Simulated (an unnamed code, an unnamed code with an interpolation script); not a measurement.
## Settings in Wannier-interpolated G0W0: CdBr2 (P6_3mc)

Aim: vary the Wannier model and the GW settings for CdBr2 (P6_3mc) and see what the interpolated bands lose.

Calculated with the unnamed code; maximally localised Wannier functions, LDA, plane waves, PAW; PAW set soft_1.

The database entry behind the starting cell has ideal inner coordinates that were not refined, so it need not match the best structure at ambient conditions.

## (1) Set-up

The structure is hexagonal, space group P6_3mc (No. 186). The conventional cell has a = 3.985 Å, b = 3.985 Å, c = 12.561 Å, α = 90.00°, β = 90.00°, γ = 120.00°. Nearest to Cd lie 6 Br at 2.79 Å. Nearest to Br lie 3 Cd at 2.79 Å. Br has 3 Cd at 2.79 Å nearest. Farther neighbours and most contacts between anions are not listed.

The cell and positions come from the Crystallography Open Database and are kept as given unless a step says otherwise.

## (2) Wannier model on 12×12×4

Localised functions give a small Hamiltonian that interpolates between mesh points at no cost.

Input file input.yaml:

```yaml
crystal:
  lattice:
    - [3.985, 0.0, 0.0]
    - [-1.9925, 3.4511112341, 0.0]
    - [0.0, 0.0, 12.561]
  atoms:
    - { symbol: Cd, position: [0.3333333333, 0.6666666667, 0.375] }
    - { symbol: Cd, position: [0.6666666667, 0.3333333333, 0.875] }
    - { symbol: Br, position: [0.3333333333, 0.6666666667, 0.0] }
    - { symbol: Br, position: [0.6666666667, 0.3333333333, 0.5] }
    - { symbol: Br, position: [0.0, 0.0, 0.25] }
    - { symbol: Br, position: [0.0, 0.0, 0.75] }
kpoints:
  mp_grid: { grid: [6, 6, 2] }
hamiltonian:
  xc: lda
  pseudopotentials: { kind: paw, paw: { folder: soft_1 }, xc_functional: pbe }
scf:
  occupations: { method: fixed }
  n_extra_bands: 91
output:
  wannier:
    kmesh: [12, 12, 4]
    projections: [{ species: Br, l: p, shell: 4 }, { species: Cd, l: s, shell: 5 }]
    minimise: true
    write_hr: true
    seedname: w
    conv_tol: 1.0e-06
    max_iter: 20000
    stability_check: false
    disentanglement:
      window: [0.1, 10.09]
      frozen_window: [0.1, 7.09]
      conv_tol: 1.0e-08
```

Started as:

```console
dft run input.yaml --threads 2 --pin off --max-ram 92160MiB --backend cuda --events-out ev --progress --plain --runs-dir out --devices 1 --max-vram 13GiB
```

Numbers of over 12 decimals in the logs are rounded to 6 here.

The program printed:

```text
scf.n_extra_bands = 91 over 34 filled bands (N_el = 68.0): the run solves 125 bands
GPUs: using 1 of 1 available (devices: 1).
Engine: dft, x86_64-unknown-linux-gnu
Pseudopotentials: kind: paw
Pseudopotential: Cd, paw, valence charge 20, recommended cutoff 420 eV (normal), soft_1/Cd.paw
Pseudopotential: Br, paw, valence charge 7, recommended cutoff 420 eV (normal), soft_1/Br.paw
Functional definition: SPW92
  exchange = slater_x
  correlation = pw_c
device memory: the entry about to start is reckoned to put 3.3 GiB on a device that reports 59.0 GiB free (of which the cap on the GPU budget leaves the run 13.0 GiB)
GPU FFT provider: cuFFT
GPU libraries: cuBLAS 13.8.2, cuFFT 12.4.0, cuSOLVER 12.3.4
Crystal: 6 atoms, lattice volume = 172.747 Å³
Basis set: ecut = 420 eV, 3401 PW (Γ)
Bands: 125, of which v1, the nominal top of the filled ones, is band 34 counted from 1 (33 counted from 0)
Symmetry: 12 space group operations
Space group: P63mc (ITA 186), of the structure as read, at distance tolerance 5.6e-5 Å
k-points: 14 of 72
Non-local potential: Cd, projectors of the file, l = 0: 3, l = 1: 2, l = 2: 2, l = 3: 1
Non-local potential: Br, projectors of the file, l = 0: 2, l = 1: 2, l = 2: 2
PAW form: soft (Blöchl's): semilocal exchange-correlation on the pseudo side does not see the compensation charge
PAW frozen core: Cd, regenerated for the run's functional, and the local potential with it (the file was generated under x = pbe(κ = 0.804, μ = 0.219515), c = pbe(β = 0.066725))
PAW frozen core: Br, regenerated for the run's functional, and the local potential with it (the file was generated under x = pbe(κ = 0.804, μ = 0.219515), c = pbe(β = 0.066725))
PAW one-centre angular grid: Cd, 590 points (default); XC on 64 Gauss nodes
PAW one-centre angular grid: Br, 110 points (default); XC on 64 Gauss nodes
Initial density: superposition of atomic densities (chi_scale 0.1, normalization cell, long waves kept (reshape's long-wave potential 0.18 eV rms))
Initial wavefunctions: pseudopotential atomic-orbital guess
GPU buffer pool allocated for 65610 grid points (all kernels)
GPU transforms: local potential and band sums: pruned to the plane-wave sphere, on 25×27×90
Functional: x = slater, c = lda
SCF iter   1: F=—  HF=-27019.245978 eV  |F-HF|=—  |Δ(HF+E_count)|=         —  Δρ=5.35e-2  dr2=9.60e0  ethr=3.10e-3  ⟨swp⟩=4.0  Hψ=5653  notcnv=0  defer=1212
preconditioner: auto → Resta (q_TF=auto, 2.336 Å⁻¹)  ε∞=1.5  [insulator: Δε(μ)=1.970 eV  Ē_g=28.355 eV  n_scr=38 (ndim 8)  ℏωp=20.4 eV  f_vac=0.063  ε∞_Penn≈1.5]
SCF iter   2: F=—  HF=-27016.398999 eV  |F-HF|=—  |Δ(HF+E_count)|=    2.85e0  Δρ=1.68e-2  dr2=5.27e-1  ethr=3.10e-3  ⟨swp⟩=2.0  Hψ=2352  notcnv=0  defer=1246
SCF iter   3: F=—  HF=-27016.231177 eV  |F-HF|=—  |Δ(HF+E_count)|=   1.68e-1  Δρ=6.52e-3  dr2=2.76e-2  ethr=7.74e-4  ⟨swp⟩=1.4  Hψ=1611  notcnv=0  defer=1246
SCF iter   4: F=—  HF=-27016.226461 eV  |F-HF|=—  |Δ(HF+E_count)|=   4.72e-3  Δρ=5.32e-4  dr2=3.04e-4  ethr=4.05e-5  ⟨swp⟩=2.0  Hψ=1542  notcnv=0  defer=1246
SCF iter   5: F=—  HF=-27016.226910 eV  |F-HF|=—  |Δ(HF+E_count)|=   4.49e-4  Δρ=1.28e-4  dr2=3.67e-5  ethr=4.47e-7  ⟨swp⟩=2.0  Hψ=904  notcnv=0  defer=1228
SCF iter   6: F=—  HF=-27016.227133 eV  |F-HF|=—  |Δ(HF+E_count)|=   2.23e-4  Δρ=1.67e-5  dr2=4.80e-7  ethr=5.39e-8  ⟨swp⟩=2.0  Hψ=708  notcnv=0  defer=1210
SCF iter   7: F=—  HF=-27016.227133 eV  |F-HF|=—  |Δ(HF+E_count)|=   1.28e-7  Δρ=7.48e-6  dr2=1.20e-7  ethr=1.47e-10  ⟨swp⟩=13.3  Hψ=13374  notcnv=0
SCF iter   8: F=-27016.227133 eV  HF=-27016.227133 eV  |F-HF|=6.33e-10  |Δ(HF+E_count)|=   2.15e-8  Δρ=2.05e-6  dr2=7.53e-9  ethr=1.47e-10  ⟨swp⟩=2.0  Hψ=2282  notcnv=0
SCF 1 converged in 8 iterations: F = -27016.227133 eV  dr2 = 7.53e-9
[...]
device memory: the entry about to start is reckoned to put 3.9 GiB (of the 4.0 GiB reckoned in all, the device holds 0.1 GiB already) on a device that reports 59.5 GiB free (of which the cap on the GPU budget leaves the run 12.9 GiB)
NSCF: frozen V_eff on 14 k-points
[...]
device memory: the entry about to start is reckoned to put 3.2 GiB on a device that reports 59.0 GiB free (of which the cap on the GPU budget leaves the run 13.0 GiB)
NSCF: frozen V_eff on 60 k-points
the Wannier pass solved 60 of the 576 points of its mesh, and has the states at the others by symmetry: states obtained by the crystal's operations at points that were solved too leave a residual of 5.50e-13 eV (read by the count's bands and the next), within 4.76e-6 eV
SCF converged after 8 iterations
Free energy (F): -27016.227133 eV
Harris-Foulkes:  -27016.227133 eV  (|F-HF|=6.33e-10)
Internal energy: -27016.227133 eV  (E = F + TS)
E sigma→0 (E₀):  -27016.227133 eV
Fermi energy:    3.965112 eV
--- Per-component energies (eV) ---
  E_band       = -1150.880506
  E_kinetic    = 1407.539584
  E_local      = -10314.259230  (includes V_loc(G=0)·N_el)
  E_nonlocal   = 470.842254
  E_hartree    = 4629.422425
  E_xc         = -1088.330821
  E_vxc        = -827.826445  (∫ρ·V_xc dr)
  E_paw        = -16835.158528  (= ΣΔE_a)
  E_vpaw       = -1146.015802  (= ΣTr[D̂ρ^β])
  E_aug_tail   = 0.000600  (compensation charges beyond the density's cutoff)
  E_ewald      = -5288.642602
  E_core_change = 2.359184  (= ΣΔE_core)
  E_smearing   = -0.000000  (= −TS)
  E_closure    = -0.000000  (closes the sum)
  Σ components = -27016.227133   (vs F -27016.227133, Δ=0.00e0)
--- Band table (eV; the first three rows and the last of 14) ---
  k-point 0: bands = [... 30 lower, 3.8276, 3.8276, 3.9651, 3.9651, 6.4938, 7.8444, 9.0300, 9.0867, ... 87 higher]
  k-point 1: bands = [... 30 lower, 3.9064, 3.9064, 3.9064, 3.9064, 7.1810, 7.1810, 9.0956, 9.0956, ... 87 higher]
  k-point 2: bands = [... 30 lower, 3.3228, 3.7674, 3.9039, 3.9612, 7.4658, 8.0417, 9.8439, 9.9889, ... 87 higher]
  k-point 13: bands = [... 30 lower, 3.4750, 3.4750, 3.4814, 3.4814, 8.1256, 8.1256, 11.1209, 11.1209, ... 87 higher]
Wannier search: line search 1 of at most 20000: gauge-dependent spread (as the search counts it) 0.6137255 Å², largest recent change 9.0e-2 Å² against conv_tol 1.0e-6 Å², 0 stops escaped
```

Run time: 22 s. Hardware: 1 × NVIDIA H100 80GB HBM3 (shared by 6 runs) with 2 threads of AMD EPYC 7R13 (Zen 3), shared host; peak memory 2.1 GiB; 25 s of CPU time.

This step gave:

* gauge-invariant spread: 31.72 Å²
* diagonal spread: 0.02910 Å²
* off-diagonal spread: 0.4111 Å²
* total spread: 32.16 Å²
* least projectability: 0.5403
* localisation steps: 48
* disentanglement steps: 50
* r.m.s. interpolation error: 1.71e-4 eV
* r.m.s. error near the gap: 2.08e-4 eV

Near the gap the model misses directly solved bands by 0.2 meV r.m.s. and by 5 meV at most in the window tested. This tests the starting bands, not the corrections carried with them.

## (3) Wannier model on 6×6×2

Changes to input.yaml since step 2:

```diff
@@ -22,3 +22,3 @@
   wannier:
-    kmesh: [12, 12, 4]
+    kmesh: [6, 6, 2]
     projections: [{ species: Br, l: p, shell: 4 }, { species: Cd, l: s, shell: 5 }]
```

The program printed:

```text
[...]
GPUs: using 1 of 1 available (devices: 1).
[...]
GPU FFT provider: cuFFT
GPU libraries: cuBLAS 13.8.2, cuFFT 12.4.0, cuSOLVER 12.3.4
Crystal: 6 atoms, lattice volume = 172.747 Å³
Basis set: ecut = 420 eV, 3401 PW (Γ)
Bands: 125, of which v1, the nominal top of the filled ones, is band 34 counted from 1 (33 counted from 0)
Symmetry: 12 space group operations
[...]
k-points: 14 of 72
[...]
GPU buffer pool allocated for 65610 grid points (all kernels)
[...]
SCF iter   1: F=—  HF=-27019.245978 eV  |F-HF|=—  |Δ(HF+E_count)|=         —  Δρ=5.35e-2  dr2=9.60e0  ethr=3.10e-3  ⟨swp⟩=4.0  Hψ=5653  notcnv=0  defer=1212
[...]
SCF iter   8: F=-27016.227133 eV  HF=-27016.227133 eV  |F-HF|=6.33e-10  |Δ(HF+E_count)|=   2.15e-8  Δρ=2.05e-6  dr2=7.53e-9  ethr=1.47e-10  ⟨swp⟩=2.0  Hψ=2282  notcnv=0
SCF 1 converged in 8 iterations: F = -27016.227133 eV  dr2 = 7.53e-9
[...]
NSCF: frozen V_eff on 14 k-points
[...]
SCF converged after 8 iterations
Free energy (F): -27016.227133 eV
[...]
Internal energy: -27016.227133 eV  (E = F + TS)
E sigma→0 (E₀):  -27016.227133 eV
Fermi energy:    3.965112 eV
[...]
--- Band table (eV; the first three rows and the last of 14) ---
  k-point 0: bands = [... 30 lower, 3.8276, 3.8276, 3.9651, 3.9651, 6.4938, 7.8444, 9.0300, 9.0867, ... 87 higher]
  k-point 1: bands = [... 30 lower, 3.9064, 3.9064, 3.9064, 3.9064, 7.1810, 7.1810, 9.0956, 9.0956, ... 87 higher]
  k-point 2: bands = [... 30 lower, 3.3228, 3.7674, 3.9039, 3.9612, 7.4658, 8.0417, 9.8439, 9.9889, ... 87 higher]
  k-point 13: bands = [... 30 lower, 3.4750, 3.4750, 3.4814, 3.4814, 8.1256, 8.1256, 11.1209, 11.1209, ... 87 higher]
[...]
WARN: <dir> 108 periodic images of 108 elements of H(R) lie 4.88e-4 to 1.95e-3 Å beyond their element's nearest image, near the 9.77e-4 Å window within which an element is shared among its images; whether they share it moves the interpolated H(k) by 1.3e-3 eV (Frobenius norm, root mean square over the Brillouin zone); at the model's own mesh points H(k) does not change
```

Wall time 11 s (1 × NVIDIA H100 80GB HBM3 (shared by 6 runs) with 2 threads); peak memory 1.1 GiB; 15 s of CPU time.

This step gave:

```yaml
gauge_invariant_spread: 30.14 Å²
diagonal_spread: 0.02643 Å²
off_diagonal_spread: 0.5814 Å²
total_spread: 30.75 Å²
least_projectability: 0.5403
localisation_steps: 350
disentanglement_steps: 21
r_m_s_interpolation_error: 0.001869 eV
r_m_s_error_near_the_gap: 0.002139 eV
```

Near the gap the model misses directly solved bands by 2.1 meV r.m.s. and by 24 meV at most in the window tested. This tests the starting bands, not the corrections carried with them.

Frozen up to 3.13 eV; above it the model need not follow the bands. The electronic bands at the labelled points (eV, zero at the valence-band top; v1 is the highest filled band, c1 the lowest empty one):

| point | v4 | v3 | v2 | v1 | c1 | c2 |
| --- | --- | --- | --- | --- | --- | --- |
| Γ | -0.14 | -0.14 | 0.00 | 0.00 | 2.53 | 3.88 |
| halfway | -0.89 | -0.26 | -0.06 | -0.02 | 3.86 | 4.10 |
| M | -0.51 | -0.36 | -0.14 | -0.06 | 3.36 | 3.71 |
| halfway | -0.61 | -0.59 | -0.25 | -0.23 | 3.82 | 4.03 |
| K | -0.92 | -0.54 | -0.54 | -0.14 | 4.21 | 4.21 |
| halfway | -0.56 | -0.52 | -0.37 | -0.06 | 4.05 | 4.21 |
| Γ | -0.14 | -0.14 | 0.00 | 0.00 | 2.53 | 3.88 |
| halfway | -0.11 | -0.11 | -0.02 | -0.02 | 2.76 | 3.70 |
| A | -0.06 | -0.06 | -0.06 | -0.06 | 3.25 | 3.25 |
| halfway | -0.35 | -0.35 | -0.13 | -0.13 | 3.97 | 3.97 |
| L | -0.40 | -0.40 | -0.20 | -0.20 | 3.57 | 3.57 |
| halfway | -0.64 | -0.64 | -0.26 | -0.26 | 3.94 | 3.94 |
| H | -0.49 | -0.49 | -0.48 | -0.48 | 4.16 | 4.16 |
| halfway | -0.67 | -0.67 | -0.12 | -0.12 | 4.13 | 4.13 |
| A | -0.06 | -0.06 | -0.06 | -0.06 | 3.25 | 3.25 |
| jump to L | -0.40 | -0.40 | -0.20 | -0.20 | 3.57 | 3.57 |
| halfway | -0.50 | -0.31 | -0.23 | -0.10 | 3.43 | 3.68 |
| M | -0.51 | -0.36 | -0.14 | -0.06 | 3.36 | 3.71 |
| jump to H | -0.49 | -0.49 | -0.48 | -0.48 | 4.16 | 4.16 |
| halfway | -0.78 | -0.51 | -0.51 | -0.24 | 4.18 | 4.18 |
| K | -0.92 | -0.54 | -0.54 | -0.14 | 4.21 | 4.21 |

The same for Kohn-Sham, solved directly:

| point | v4 | v3 | v2 | v1 | c1 | c2 |
| --- | --- | --- | --- | --- | --- | --- |
| Γ | -0.14 | -0.14 | 0.00 | 0.00 | 2.53 | 3.88 |
| M | -0.51 | -0.36 | -0.14 | -0.06 | 3.34 | 3.68 |
| K | -0.92 | -0.54 | -0.54 | -0.14 | 4.21 | 4.21 |
| Γ | -0.14 | -0.14 | 0.00 | 0.00 | 2.53 | 3.88 |
| A | -0.06 | -0.06 | -0.06 | -0.06 | 3.22 | 3.22 |
| L | -0.40 | -0.40 | -0.20 | -0.20 | 3.57 | 3.57 |
| H | -0.49 | -0.49 | -0.48 | -0.48 | 4.16 | 4.16 |
| A | -0.06 | -0.06 | -0.06 | -0.06 | 3.22 | 3.22 |
| L | -0.40 | -0.40 | -0.20 | -0.20 | 3.57 | 3.57 |
| M | -0.51 | -0.36 | -0.14 | -0.06 | 3.34 | 3.68 |
| H | -0.49 | -0.49 | -0.48 | -0.48 | 4.16 | 4.16 |
| K | -0.92 | -0.54 | -0.54 | -0.14 | 4.21 | 4.21 |

## (4) A faulty Wannier input

This step: maximally localised Wannier functions, LDA, plane waves, PAW.

Changes to input.yaml since step 3:

```diff
@@ -28,3 +28,3 @@
     conv_tol: 1.0e-06
-    max_iter: 20000
+    max_iter: 3
     stability_check: false
```

Started as:

```console
dft run input.yaml --threads 2 --pin off --max-ram 92160MiB --backend cpu --events-out ev --progress --plain --runs-dir out
```

The program printed:

```text
Error: invalid value for `output.wannier.max_iter`: must be ≥ 5; got 3
```

It took 0.11 s on 2 threads; peak memory 0.08 GiB.

The program refused the input before any cycle.

The program's message: “Error: invalid value for `output.wannier.max_iter`: must be ≥ 5; got 3”

The fault put into this input: too few iterations.

## (5) G0W0: 6×6×2 mesh, 720 empty bands, screening to 150 eV, PAW set soft_1 files

Now the one-shot GW correction: screening in the RPA, then the self-energy of the levels asked for.

This step: G0W0 on LDA, plane waves, PAW; PAW set soft_1.

input.yaml, the sections that differ from step 4:

```yaml
scf:
  occupations: { method: fixed }
gw:
  n_empty_bands: 720
  ecut_chi: 150.0
  qp_bands: [v12, c1]
  screening: { model: contour_deformation }
# crystal, kpoints, hamiltonian: as in step 4
# output: removed
```

Started as:

```console
dft run input.yaml --threads 2 --pin off --max-ram 92160MiB --backend cuda --events-out ev --progress --plain --runs-dir out --devices 1 --max-vram 13GiB
```

The program printed:

```text
GPUs: using 1 of 1 available (devices: 1).
[...]
GPU FFT provider: cuFFT
GPU libraries: cuBLAS 13.8.2, cuFFT 12.4.0, cuSOLVER 12.3.4
Crystal: 6 atoms, lattice volume = 172.747 Å³
Basis set: ecut = 420 eV, 3401 PW (Γ)
Bands: 41, of which v1, the nominal top of the filled ones, is band 34 counted from 1 (33 counted from 0)
Symmetry: 12 space group operations
[...]
k-points: 14 of 72
[...]
0    30      3.8122   -19.9920     2.2423   -16.7968  0.7612     2.8427     2.8593  root
[...]
13    32      3.4751   -20.5006     2.4445   -17.0891  0.7601     2.4894     2.5080  root
    13    33      3.4814   -20.5072     2.4466   -17.0903  0.7602     2.4925     2.5111  root
    13    34      3.4814   -20.5072     2.4466   -17.0903  0.7602     2.4925     2.5111  root
    13    35      8.1256   -10.4590    -4.0759   -15.4272  0.7952     9.0278     9.0179  root
[key lines of the parts left out:]
SCF converged after 8 iterations
Free energy (F): -27016.227133 eV
Fermi energy:    3.965153 eV
```

Run time: 2.1 min. Hardware: 1 × NVIDIA H100 80GB HBM3 (shared by 6 runs) with 2 threads; peak memory 2.2 GiB.

The G0W0 gap on the mesh is 4.208 eV.

(Continued in part 2 of 2.)

[Paths, hosts, dates, memory and timing lines, banners, echoed tables and standing remarks are left out of the program output.]

[Logs are printed without paths, hosts, clocks, repeated set-up lines and the standing remarks that a program may print on its own settings, such as how far it seeks lower states.]

[Runs of the session that timed out or met a known fault of the program may be left out.]

[Hosts, paths, dates, database ids (printed as entryN), source tags and the programs' standing remarks are cut or masked in the printed files.]
